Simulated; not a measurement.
# Core levels in a random alloy: Mg7Cd (Cd on 12 % of the Mg sites, one arrangement)

Wanted: how composition and neighbours shift and broaden the core lines of Mg7Cd (Cd on 12 % of the Mg sites, one arrangement). Spin–orbit coupling is left out of the bands unless a step names it.

Calculated with an electronic-structure code; DFT, LDA, plane-wave PAW, default files, scalar-relativistic.

This is a report of a sequence of runs, with most program output left out.

## (1) The starting structure

Symmetry: C2/c, No. 15, monoclinic system. Conventional cell: a = 10.382 Å, b = 11.053 Å, c = 8.226 Å, α = 90.00°, β = 129.13°, γ = 90.00°. Nearest to Mg lie 12 Mg at 3.18 to 3.19 Å. Cd has 12 Mg at 3.18 to 3.19 Å nearest. Nearest to Mg lie 10 Mg at 3.18 to 3.19 Å and 2 Cd at 3.18 to 3.19 Å. Mg has 10 Mg at 3.18 to 3.19 Å and 2 Cd at 3.18 to 3.19 Å nearest. It derives from Mg. How the cell was made: random alloy; site: Mg; solute: Cd; fraction 0.125; sites picked by the rule 'random', which a small cell need not show; lattice typed at the start. Farther neighbours are not listed.

Coordinates:

```cif
data_structure
_symmetry_space_group_name_H-M 'P 1'
_symmetry_Int_Tables_number 1
_cell_length_a 7.5823
_cell_length_b 7.5823
_cell_length_c 8.2263
_cell_angle_alpha 115.598
_cell_angle_beta 64.402
_cell_angle_gamma 86.416
_cell_volume 366.16
loop_
_atom_site_label
_atom_site_type_symbol
_atom_site_fract_x
_atom_site_fract_y
_atom_site_fract_z
_atom_site_occupancy
Mg1 Mg 0.87500 0.62500 0.75000 1
Cd2 Cd 0.37500 0.12500 0.75000 1
Mg3 Mg 0.25000 0.75000 0.50000 1
Mg4 Mg 0.75000 0.25000 0.50000 1
Mg5 Mg 0.62500 0.87500 0.25000 1
Mg6 Mg 0.12500 0.37500 0.25000 1
Mg7 Mg 0.50000 0.50000 0.00000 1
Mg8 Mg 0.00000 0.00000 0.00000 1
Mg9 Mg 0.33333 0.33333 0.50000 1
Mg10 Mg 0.83333 0.83333 0.50000 1
Cd11 Cd 0.70833 0.45833 0.25000 1
Mg12 Mg 0.20833 0.95833 0.25000 1
Mg13 Mg 0.08333 0.58333 0.00000 1
Mg14 Mg 0.58333 0.08333 0.00000 1
Mg15 Mg 0.95833 0.20833 0.75000 1
Mg16 Mg 0.45833 0.70833 0.75000 1
```

## (2) Relaxing the atoms

Atoms near a foreign or missing neighbour move off the ideal sites, so they are relaxed first.

input.yaml

```yaml
crystal:
  lattice:
    - [-4.7860951731, 2.7632533366, 5.191187868]
    - [-4.7860951731, 2.7632533366, -5.191187868]
    - [-3.1907301154, -5.5265066731, 5.191187868]
  atoms:
    - { symbol: Mg, position: [0.875, 0.625, 0.75] }
    - { symbol: Cd, position: [0.375, 0.125, 0.75] }
    - { symbol: Mg, position: [0.25, 0.75, 0.5] }
    - { symbol: Mg, position: [0.75, 0.25, 0.5] }
    - { symbol: Mg, position: [0.625, 0.875, 0.25] }
    - { symbol: Mg, position: [0.125, 0.375, 0.25] }
    - { symbol: Mg, position: [0.5, 0.5, 0.0] }
    - { symbol: Mg, position: [0.0, 0.0, 0.0] }
    - { symbol: Mg, position: [0.3333333333, 0.3333333333, 0.5] }
    - { symbol: Mg, position: [0.8333333333, 0.8333333333, 0.5] }
    - { symbol: Cd, position: [0.7083333333, 0.4583333333, 0.25] }
    - { symbol: Mg, position: [0.2083333333, 0.9583333333, 0.25] }
    - { symbol: Mg, position: [0.0833333333, 0.5833333333, 0.0] }
    - { symbol: Mg, position: [0.5833333333, 0.0833333333, 0.0] }
    - { symbol: Mg, position: [0.9583333333, 0.2083333333, 0.75] }
    - { symbol: Mg, position: [0.4583333333, 0.7083333333, 0.75] }
kpoints:
  mp_grid: { grid: [4, 4, 4] }
scf:
  occupations: { method: fermi_dirac, width: 0.08 }
  n_extra_bands: 16
hamiltonian:
  xc: lda
  pseudopotentials: { kind: paw }
output:
  forces: true
relax:
  f_tol: 0.04
  max_steps: 35
```

The run is started by

```bash
$ dft run input.yaml --threads 4 --pin off --max-ram 14336MiB --backend cpu --events-out ev --progress --plain --runs-dir out
```

Elapsed: 40 s, on 4 threads of Intel Xeon at 2.50GHz (Skylake/Cascade Lake), shared host; peak memory 1.4 GiB; 2.4 min of CPU time.

Relaxation path:

| step | energy less that of the first step (eV) | largest force component (eV/Å) |
| --- | --- | --- |
| 1 | 0.0000 | 0.1195 |
| 2 | -0.0264 | 0.0245 |

Forces are held to the 4 operations that the run works with; a distortion that breaks them can't arise in this run.

The atoms that moved most (Å):

| atom | dx | dy | dz | length |
| --- | --- | --- | --- | --- |
| Mg16 | -0.012 | 0.032 | -0.027 | 0.044 |
| Mg6 | 0.034 | 0.006 | -0.027 | 0.044 |
| Mg5 | 0.012 | -0.032 | 0.027 | 0.044 |
| Mg15 | -0.034 | -0.006 | 0.027 | 0.044 |
| Mg3 | -0.011 | 0.019 | 0.012 | 0.025 |
| Mg8 | -0.022 | 0.000 | -0.012 | 0.025 |
| Mg13 | 0.022 | 0.000 | 0.012 | 0.025 |
| Mg10 | 0.011 | -0.019 | -0.012 | 0.025 |

Final coordinates:

```cif
data_structure
_symmetry_space_group_name_H-M 'P 1'
_symmetry_Int_Tables_number 1
_cell_length_a 7.5823
_cell_length_b 7.5823
_cell_length_c 8.2263
_cell_angle_alpha 115.598
_cell_angle_beta 64.402
_cell_angle_gamma 86.416
_cell_volume 366.16
loop_
_atom_site_label
_atom_site_type_symbol
_atom_site_fract_x
_atom_site_fract_y
_atom_site_fract_z
_atom_site_occupancy
Mg1 Mg 0.87707 0.62707 0.75000 1
Cd2 Cd 0.37669 0.12669 0.75000 1
Mg3 Mg 0.25372 0.74968 0.49831 1
Mg4 Mg 0.74741 0.25112 0.50176 1
Mg5 Mg 0.62345 0.87169 0.25344 1
Mg6 Mg 0.12169 0.37345 0.24656 1
Mg7 Mg 0.50112 0.49741 0.99824 1
Mg8 Mg 0.99968 0.00372 0.00169 1
Mg9 Mg 0.33592 0.33221 0.49824 1
Mg10 Mg 0.82961 0.83365 0.50169 1
Cd11 Cd 0.70664 0.45664 0.25000 1
Mg12 Mg 0.20627 0.95627 0.25000 1
Mg13 Mg 0.08365 0.57961 0.99831 1
Mg14 Mg 0.58221 0.08592 0.00176 1
Mg15 Mg 0.96164 0.20988 0.75344 1
Mg16 Mg 0.45988 0.71164 0.74656 1
```

This step gave:

```
free energy             : -42858.5985 eV
energy at zero smearing : -42858.5271 eV
smearing term TS        : 0.1428 eV
Fermi energy            : 6.462 eV
symmetry operations     : 4
```

The relaxation ends 1.7 meV an atom lower, with a largest force component of 0.025 eV/Å.

## (3) Valence states

First the ground state, then the DOS by atom and shell, which the cross sections turn into spectra.

input.yaml

```yaml
crystal:
  lattice:
    - [-4.7860951731, 2.7632533366, 5.191187868]
    - [-4.7860951731, 2.7632533366, -5.191187868]
    - [-3.1907301154, -5.5265066731, 5.191187868]
  atoms:
    - { symbol: Mg, position: [0.8770654771, 0.6270654771, 0.75] }
    - { symbol: Cd, position: [0.3766892014, 0.1266892014, 0.75] }
    - { symbol: Mg, position: [0.2537216152, 0.7496795044, 0.4983144982] }
    - { symbol: Mg, position: [0.7474137805, 0.2511188101, 0.5017556842] }
    - { symbol: Mg, position: [0.6234494212, 0.8716892928, 0.2534383513] }
    - { symbol: Mg, position: [0.1216892928, 0.3734494212, 0.2465616487] }
    - { symbol: Mg, position: [0.5011188101, 0.4974137805, -0.0017556842] }
    - { symbol: Mg, position: [-0.0003204956, 0.0037216152, 0.0016855018] }
    - { symbol: Mg, position: [0.3359195528, 0.3322145232, 0.4982443158] }
    - { symbol: Mg, position: [0.8296117181, 0.8336538289, 0.5016855018] }
    - { symbol: Cd, position: [0.7066441319, 0.4566441319, 0.25] }
    - { symbol: Mg, position: [0.2062678562, 0.9562678562, 0.25] }
    - { symbol: Mg, position: [0.0836538289, 0.5796117181, -0.0016855018] }
    - { symbol: Mg, position: [0.5822145232, 0.0859195528, 0.0017556842] }
    - { symbol: Mg, position: [0.9616440405, 0.2098839121, 0.7534383513] }
    - { symbol: Mg, position: [0.4598839121, 0.7116440405, 0.7465616487] }
kpoints:
  mp_grid: { grid: [4, 4, 4] }
scf:
  occupations: { method: fermi_dirac, width: 0.08 }
  n_extra_bands: 19
hamiltonian:
  xc: lda
  pseudopotentials: { kind: paw }
output:
  forces: true
  stress: true
  dos:
    projected: true
    de: 0.05
    e_range: [-30, 12]
    method: { smearing: { sigma: 0.1, scheme: gaussian } }
```

The job ended after 31 s (4 threads; peak memory 1.3 GiB; 1.9 min of CPU time).

This step gave:

* pressure: -3.144 GPa
* zero of energy: Fermi level
* share of occupied states in no projected shell: 0.1618 of the occupied states in the window
* DOS at the Fermi level: 8.111 states/eV/cell

The DOS has structure finer than the step of the table below, so its rows give means over 0.5 eV, whole bins alone (the curve runs from -10.5 to 3.48 eV). Peaks (eV: height): total -8.72: 95.7, 2.67: 11.7; Mg 3s -3.73: 4.57, -3.42: 5.70, -2.73: 5.27, -1.62: 5.33; Cd 4d -8.72: 95.0; Mg 3p* 0.57: 5.09, 1.27: 6.00, 1.57: 7.42, 2.67: 8.55; Cd 5s -6.42: 0.833, -5.83: 0.899, -5.12: 1.08, -4.42: 1.04.

* holds the states left over by the projection beside any projected weight of its own, shared among the starred shells. DOS against E, zero at the Fermi level; means over each step; values in states/eV/cell:

| E (eV) | total | Mg 3s | Cd 4d | Mg 3p* | Cd 5s | Cd 5p* |
| --- | --- | --- | --- | --- | --- | --- |
| -9.5 | 0 | 0 | 0 | 0 | 0 | 0 |
| -9.0 | 12.8 | 0.0898 | 12.7 | 0.0146 | 0.00175 | 0.00210 |
| -8.5 | 27.2 | 0.163 | 27.0 | 0.0305 | 0.00364 | 0.00437 |
| -8.0 | 0 | 0 | 0 | 0 | 0 | 0 |
| -7.5 | 0.0213 | 0.0172 | 0 | 1.2e-5 | 0.00405 | 1.8e-6 |
| -7.0 | 0.981 | 0.779 | 6.6e-4 | 8.6e-4 | 0.200 | 2.5e-4 |
| -6.5 | 2.43 | 1.80 | 0.00526 | 0.00464 | 0.610 | 0.00127 |
| -6.0 | 2.30 | 1.69 | 0.00543 | 0.0103 | 0.597 | 0.00259 |
| -5.5 | 3.17 | 2.57 | 0.0119 | 0.0245 | 0.554 | 0.00552 |
| -5.0 | 3.02 | 2.25 | 0.0143 | 0.0440 | 0.696 | 0.00785 |
| -4.5 | 4.64 | 3.72 | 0.0231 | 0.116 | 0.764 | 0.0190 |
| -4.0 | 3.44 | 2.89 | 0.0155 | 0.148 | 0.365 | 0.0232 |
| -3.5 | 5.56 | 4.54 | 0.0263 | 0.388 | 0.543 | 0.0580 |
| -3.0 | 4.50 | 3.37 | 0.0181 | 0.507 | 0.534 | 0.0740 |
| -2.5 | 5.33 | 3.92 | 0.0238 | 0.905 | 0.356 | 0.130 |
| -2.0 | 6.18 | 3.90 | 0.0210 | 1.55 | 0.482 | 0.223 |
| -1.5 | 6.06 | 3.16 | 0.0180 | 2.28 | 0.279 | 0.326 |
| -1.0 | 6.58 | 2.53 | 0.0138 | 3.34 | 0.226 | 0.477 |
| -0.5 | 6.73 | 2.10 | 0.0127 | 3.80 | 0.270 | 0.543 |
| 0.0 | 6.25 | 2.06 | 0.0126 | 3.45 | 0.232 | 0.493 |
| 0.5 | 6.97 | 2.35 | 0.0148 | 3.86 | 0.196 | 0.552 |
| 1.0 | 6.90 | 1.64 | 0.00990 | 4.45 | 0.151 | 0.636 |
| 1.5 | 8.48 | 1.40 | 0.00946 | 6.05 | 0.151 | 0.864 |
| 2.0 | 7.54 | 1.47 | 0.00794 | 5.22 | 0.0940 | 0.746 |
| 2.5 | 8.82 | 1.37 | 0.00730 | 6.39 | 0.128 | 0.914 |
| 3.0 | 7.01 | 0.789 | 0.00485 | 5.39 | 0.0542 | 0.770 |

Sums over each group's atoms; a table of it gives point samples, which can step over narrow peaks. Table of DOS of the group by E, zero at the Fermi level; values in states/eV:

| E (eV) | Cd2: Cd 4d | Mg5: Mg 3s | Mg3: Mg 3s | Mg4: Mg 3s | Cd2: Cd 5s | Mg1: Mg 3s |
| --- | --- | --- | --- | --- | --- | --- |
| -10.47 | 0 | 0 | 0 | 0 | 0 | 0 |
| -9.88 | 0 | 0 | 0 | 0 | 0 | 0 |
| -9.28 | 0 | 0 | 0 | 0 | 0 | 0 |
| -8.88 | 15.7 | 0.0432 | 0.0419 | 0.0340 | 0.00224 | 0.00206 |
| -8.28 | 4.7e-4 | 0 | 0 | 0 | 0 | 0 |
| -7.67 | 0 | 0 | 0 | 0 | 0 | 0 |
| -7.08 | 5.1e-4 | 0.231 | 0.224 | 0.224 | 0.190 | 0.0803 |
| -6.67 | 0.00291 | 0.412 | 0.404 | 0.391 | 0.399 | 0.120 |
| -6.08 | 0.00352 | 0.402 | 0.377 | 0.317 | 0.458 | 0.117 |
| -5.47 | 0.0127 | 0.745 | 0.773 | 0.664 | 0.398 | 0.537 |
| -4.88 | 0.0118 | 0.353 | 0.528 | 0.420 | 0.470 | 0.333 |
| -4.47 | 0.0239 | 1.19 | 0.959 | 0.931 | 0.938 | 0.658 |
| -3.88 | 0.0139 | 0.758 | 0.550 | 0.489 | 0.331 | 0.311 |
| -3.27 | 0.0252 | 1.23 | 1.16 | 1.03 | 0.588 | 0.750 |
| -2.67 | 0.0310 | 1.33 | 1.62 | 1.53 | 0.365 | 0.737 |
| -2.27 | 0.0231 | 0.939 | 1.13 | 1.16 | 0.429 | 0.512 |
| -1.68 | 0.0267 | 1.37 | 1.41 | 1.41 | 0.361 | 0.562 |
| -1.07 | 0.0127 | 0.684 | 0.676 | 0.673 | 0.197 | 0.343 |
| -0.47 | 0.0126 | 0.701 | 0.593 | 0.626 | 0.346 | 0.286 |
| -0.07 | 0.0143 | 0.732 | 0.721 | 0.682 | 0.265 | 0.336 |
| 0.53 | 0.0174 | 0.662 | 0.808 | 0.841 | 0.165 | 0.254 |
| 1.12 | 0.00895 | 0.350 | 0.374 | 0.362 | 0.110 | 0.199 |
| 1.73 | 0.00929 | 0.439 | 0.418 | 0.398 | 0.164 | 0.197 |
| 2.12 | 0.00813 | 0.429 | 0.432 | 0.489 | 0.103 | 0.226 |
| 2.73 | 0.00892 | 0.432 | 0.484 | 0.491 | 0.132 | 0.208 |
| 3.33 | 0.00385 | 0.175 | 0.147 | 0.163 | 0.0490 | 0.0885 |

This run's widths, added to any smearing of the DOS itself: Gaussian 0.3 eV, Lorentzian 0.1 eV plus 0.08 an eV of depth. Table of intensity by binding energy, zero at the Fermi level; values in % of the maximum within 13 eV:

| binding energy (eV) | 21.2 eV | 100 eV | 250 eV | 1486.7 eV | 9251.7 eV |
| --- | --- | --- | --- | --- | --- |
| -1.0 | 0.270 | 0.489 | 0.262 | 0.242 | 0.414 |
| -0.5 | 0.371 | 0.801 | 0.351 | 0.309 | 0.615 |
| 0.0 | 1.84 | 6.02 | 1.56 | 1.11 | 3.63 |
| 0.5 | 3.28 | 11.2 | 2.71 | 1.85 | 6.53 |
| 1.0 | 3.34 | 11.2 | 2.83 | 1.98 | 6.57 |
| 1.5 | 3.40 | 11.4 | 3.04 | 2.27 | 7.60 |
| 2.0 | 3.64 | 12.2 | 3.42 | 2.69 | 9.61 |
| 2.5 | 3.43 | 11.2 | 3.29 | 2.65 | 9.01 |
| 3.0 | 3.27 | 10.6 | 3.24 | 2.72 | 9.79 |
| 3.5 | 3.50 | 11.1 | 3.49 | 2.95 | 10.3 |
| 4.0 | 3.05 | 9.16 | 3.09 | 2.69 | 9.01 |
| 4.5 | 3.25 | 9.55 | 3.38 | 3.04 | 10.7 |
| 5.0 | 3.05 | 8.15 | 3.21 | 2.99 | 10.0 |
| 5.5 | 3.31 | 7.98 | 3.46 | 3.26 | 9.72 |
| 6.0 | 3.60 | 7.30 | 3.77 | 3.65 | 9.34 |
| 6.5 | 4.56 | 7.57 | 4.70 | 4.60 | 9.31 |
| 7.0 | 6.49 | 8.22 | 6.56 | 6.49 | 9.05 |
| 7.5 | 11.7 | 12.4 | 11.7 | 11.7 | 12.7 |
| 8.0 | 29.5 | 29.7 | 29.5 | 29.5 | 29.9 |
| 8.5 | 85.5 | 85.6 | 85.5 | 85.5 | 85.6 |
| 9.0 | 72.2 | 72.2 | 72.2 | 72.2 | 72.2 |
| 9.5 | 23.8 | 23.9 | 23.8 | 23.8 | 23.9 |
| 10.0 | 9.96 | 10.0 | 9.96 | 9.96 | 10.1 |
| 10.5 | 5.34 | 5.40 | 5.34 | 5.34 | 5.42 |

Maxima picked by a test of local sharpness, so broad peaks and shoulders can be missing; peaks within 0.45 eV of a curve's cut are left out. Valence peaks, by row:

| photon energy (eV) | binding energy (eV) | height (% of the maximum within 13 eV) | main shell | its share (%) |
| --- | --- | --- | --- | --- |
| 21.2 | 8.7 | 100 | Cd 4d | 99.87 |
| 100 | 8.7 | 100 | Cd 4d | 99.52 |
| 100 | 4.4 | 9.687 | Mg 3s | 76.89 |
| 100 | 3.4 | 11.26 | Mg 3s | 80.46 |
| 100 | 1.75 | 12.64 | Mg 3s | 69.21 |
| 100 | 0.85 | 11.56 | Mg 3s | 52.17 |
| 250 | 8.7 | 100 | Cd 4d | 99.87 |
| 1487 | 8.7 | 100 | Cd 4d | 99.9 |
| 9252 | 8.7 | 100 | Cd 4d | 99.56 |
| 9252 | 4.5 | 10.69 | Cd 5s | 53.76 |
| 9252 | 3.35 | 10.48 | Cd 5s | 46.92 |
| 9252 | 2.1 | 9.702 | Mg 3s | 46.92 |

Shapes are the site's partial DOS without matrix elements, which overweights lines from ligand s bands. The intensity, Mg L2,3 by emission energy less the core level's binding energy, zero at the Fermi level; read off at these points:

| emission energy less the core level's binding energy (eV) | intensity, Mg L2,3 (% of the unpolarised maximum) |
| --- | --- |
| -10.50 | 0.782 |
| -10.00 | 1.04 |
| -9.50 | 1.57 |
| -9.00 | 3.17 |
| -8.50 | 4.08 |
| -8.00 | 3.88 |
| -7.50 | 7.36 |
| -7.00 | 20.1 |
| -6.50 | 35.4 |
| -6.00 | 42.4 |
| -5.50 | 56.8 |
| -5.00 | 60.0 |
| -4.50 | 79.3 |
| -4.00 | 75.9 |
| -3.50 | 98.5 |
| -3.42 | 99.9 |
| -3.00 | 88.2 |
| -2.62 | 97.5 |
| -2.50 | 93.4 |
| -2.00 | 95.8 |
| -1.50 | 78.9 |
| -1.00 | 65.3 |
| -0.50 | 55.1 |
| 0.00 | 32.7 |
| 0.50 | 1.73 |
| 1.00 | 1.17 |

The broadened DOS, unweighted empty DOS by E, zero at the Fermi level; read off at these points:

| E (eV) | broadened DOS, unweighted empty DOS (states/eV/cell) |
| --- | --- |
| -0.93 | 9.3e-5 |
| -0.72 | 0.00355 |
| -0.53 | 0.0615 |
| -0.42 | 0.191 |
| -0.23 | 1.06 |
| -0.03 | 2.98 |
| 0.17 | 5.04 |
| 0.38 | 6.39 |
| 0.47 | 6.79 |
| 0.68 | 7.02 |
| 0.88 | 6.90 |
| 1.07 | 7.10 |
| 1.27 | 7.63 |
| 1.48 | 8.21 |
| 1.57 | 8.39 |
| 1.68 | 8.40 |
| 1.77 | 8.23 |
| 1.98 | 7.75 |
| 2.17 | 7.70 |
| 2.38 | 8.14 |
| 2.48 | 8.47 |
| 2.67 | 8.78 |
| 2.88 | 7.96 |

Recipe: projected DOS times atomic cross section and asymmetry factor (unpolarised light, 45° from the beam), occupied states only, Fermi edge at 300 K, a Lorentzian width of 0.1 eV growing by 0.08 eV per eV of binding energy, and a resolution of 0.3 eV. Curves are cut 10 eV under the photon energy, above any shell that the free atom's threshold puts out of reach, or at the lower edge of the window: 10.6 eV at 21.2 eV, 10.6 eV at 100 eV, 10.6 eV at 250 eV, 10.6 eV at 1486.7 eV and 10.6 eV at 9251.7 eV. A star in tables and legends marks shells that hold the states left over by the projection (16.2 % of the filled ones), a stand-in for orbitals that the files don't project on. Matrix elements of the solid and inelastic losses aren't modelled, nor non-dipole terms, which matter above 3 keV.

Share of each shell in the spectrum's area (%), by photon energy:

| shell | 21.2 eV | 100 eV | 250 eV | 1486.7 eV | 9251.7 eV |
| --- | --- | --- | --- | --- | --- |
| Mg 3s | 8.7 | 23.7 | 8.0 | 5.9 | 12.7 |
| Mg 3p* | 1.3 | 5.1 | 1.0 | 0.2 | 0.1 |
| Cd 5s | 0.1 | 2.6 | 1.2 | 1.9 | 15.6 |
| Cd 4d | 89.3 | 68.4 | 89.7 | 91.8 | 70.7 |

The largest force component on a free atom is 0.025 eV/Å, so the atoms are at rest for these settings too. At the Fermi level the DOS is 8.11 states/eV a cell.

## (4) Core levels by total-energy differences

XPS shifts tell sites apart. Each chosen atom gets a core hole in a self-consistent pass of its own.

input.yaml

```yaml
crystal:
  lattice:
    - [-4.7860951731, 2.7632533366, 5.191187868]
    - [-4.7860951731, 2.7632533366, -5.191187868]
    - [-3.1907301154, -5.5265066731, 5.191187868]
  atoms:
    - { symbol: Mg_h, position: [0.8770654771, 0.6270654771, 0.75] }
    - { symbol: Cd_h, position: [0.3766892014, 0.1266892014, 0.75] }
    - { symbol: Mg, position: [0.2537216152, 0.7496795044, 0.4983144982] }
    - { symbol: Mg, position: [0.7474137805, 0.2511188101, 0.5017556842] }
    - { symbol: Mg, position: [0.6234494212, 0.8716892928, 0.2534383513] }
    - { symbol: Mg, position: [0.1216892928, 0.3734494212, 0.2465616487] }
    - { symbol: Mg_h, position: [0.5011188101, 0.4974137805, -0.0017556842] }
    - { symbol: Mg, position: [-0.0003204956, 0.0037216152, 0.0016855018] }
    - { symbol: Mg, position: [0.3359195528, 0.3322145232, 0.4982443158] }
    - { symbol: Mg, position: [0.8296117181, 0.8336538289, 0.5016855018] }
    - { symbol: Cd_h, position: [0.7066441319, 0.4566441319, 0.25] }
    - { symbol: Mg, position: [0.2062678562, 0.9562678562, 0.25] }
    - { symbol: Mg, position: [0.0836538289, 0.5796117181, -0.0016855018] }
    - { symbol: Mg, position: [0.5822145232, 0.0859195528, 0.0017556842] }
    - { symbol: Mg_h, position: [0.9616440405, 0.2098839121, 0.7534383513] }
    - { symbol: Mg, position: [0.4598839121, 0.7116440405, 0.7465616487] }
kpoints:
  mp_grid: { grid: [4, 4, 4] }
scf:
  occupations: { method: fermi_dirac, width: 0.08 }
  n_extra_bands: 16
hamiltonian:
  xc: lda
  pseudopotentials: { kind: paw }
output:
  forces: true
  core_levels:
    shells: { Mg_h: "2p", Cd_h: "3d" }
    counted_from: fermi_level
    add_spin: false
```

Elapsed: 6.1 min, on 4 threads; peak memory 1.6 GiB.

This step gave:

- symmetry operations: 1

Levels are total-energy differences with one electron taken from the core. The electron goes to the Fermi level, so the difference is a binding energy from E_F. The hole's nearest image is 7.6 Å away, and the holes carry no spin, so absolute levels are rough.

| atom | region | shell | level (eV) | shift (eV) | j lines (eV) | doubts |
| --- | --- | --- | --- | --- | --- | --- |
| Mg1 | - | 2p | 49.78 | -0.10 | 49.96 / 49.69 | - |
| Cd2 | - | 3d | 404.44 | -0.00 | 408.49 / 401.75 | - |
| Mg7 | - | 2p | 49.91 | +0.03 | 50.09 / 49.82 | - |
| Cd11 | - | 3d | 404.44 | +0.00 | 408.49 / 401.75 | - |
| Mg15 | - | 2p | 49.88 | +0.00 | 50.06 / 49.79 | - |

Levels of p, d and f shells are means over their two j lines, weighted by degeneracy; the splitting comes from the atom's own solve. Shifts count from the last listed atom of each element.

The Mg 2p lines of the listed atoms alone (other atoms of the cell aren't counted), as Gaussians 0.3 eV wide, no depth weighting. Intensity against Mg 2p level; read off at these points:

| Mg 2p level (eV) | intensity (%) |
| --- | --- |
| 49.1 | 8.2e-4 |
| 49.2 | 0.0230 |
| 49.3 | 0.355 |
| 49.4 | 3.07 |
| 49.5 | 15.2 |
| 49.6 | 45.1 |
| 49.7 | 83.1 |
| 49.8 | 99.9 |
| 49.9 | 87.0 |
| 50.0 | 66.4 |
| 50.1 | 46.2 |
| 50.2 | 23.8 |
| 50.3 | 7.53 |
| 50.4 | 1.37 |
| 50.5 | 0.138 |
| 50.6 | 0.00767 |

The Cd 3d lines of the listed atoms alone (other atoms of the cell aren't counted), as Gaussians 0.8 eV wide, no depth weighting. Intensity against Cd 3d level; read off at these points:

| Cd 3d level (eV) | intensity (%) |
| --- | --- |
| 400.50 | 0.123 |
| 401.00 | 9.09 |
| 401.50 | 77.1 |
| 401.75 | 100.0 |
| 402.00 | 75.5 |
| 402.50 | 8.52 |
| 403.00 | 0.111 |
| 403.50 | 1.7e-4 |
| 404.00 | 0 |
| 404.50 | 0 |
| 405.00 | 0 |
| 405.50 | 0 |
| 406.00 | 0 |
| 406.50 | 0 |
| 407.00 | 0.00467 |
| 407.50 | 0.973 |
| 408.00 | 23.8 |
| 408.50 | 66.5 |
| 409.00 | 21.5 |
| 409.50 | 0.790 |

[end of part 1 of 2]

[Logs are printed without paths, hosts, clocks, repeated set-up lines and the standing remarks that a program may print on its own settings, such as how far it seeks lower states.]

[Hosts, paths, dates, database ids (printed as entryN), source tags and the programs' standing remarks are cut or masked in the printed files.]

[Maps of the electrostatic potential energy from the program leave out the sawtooth potential of an applied field or a dipole correction, so their vacuum need not be flat; work functions include it.]
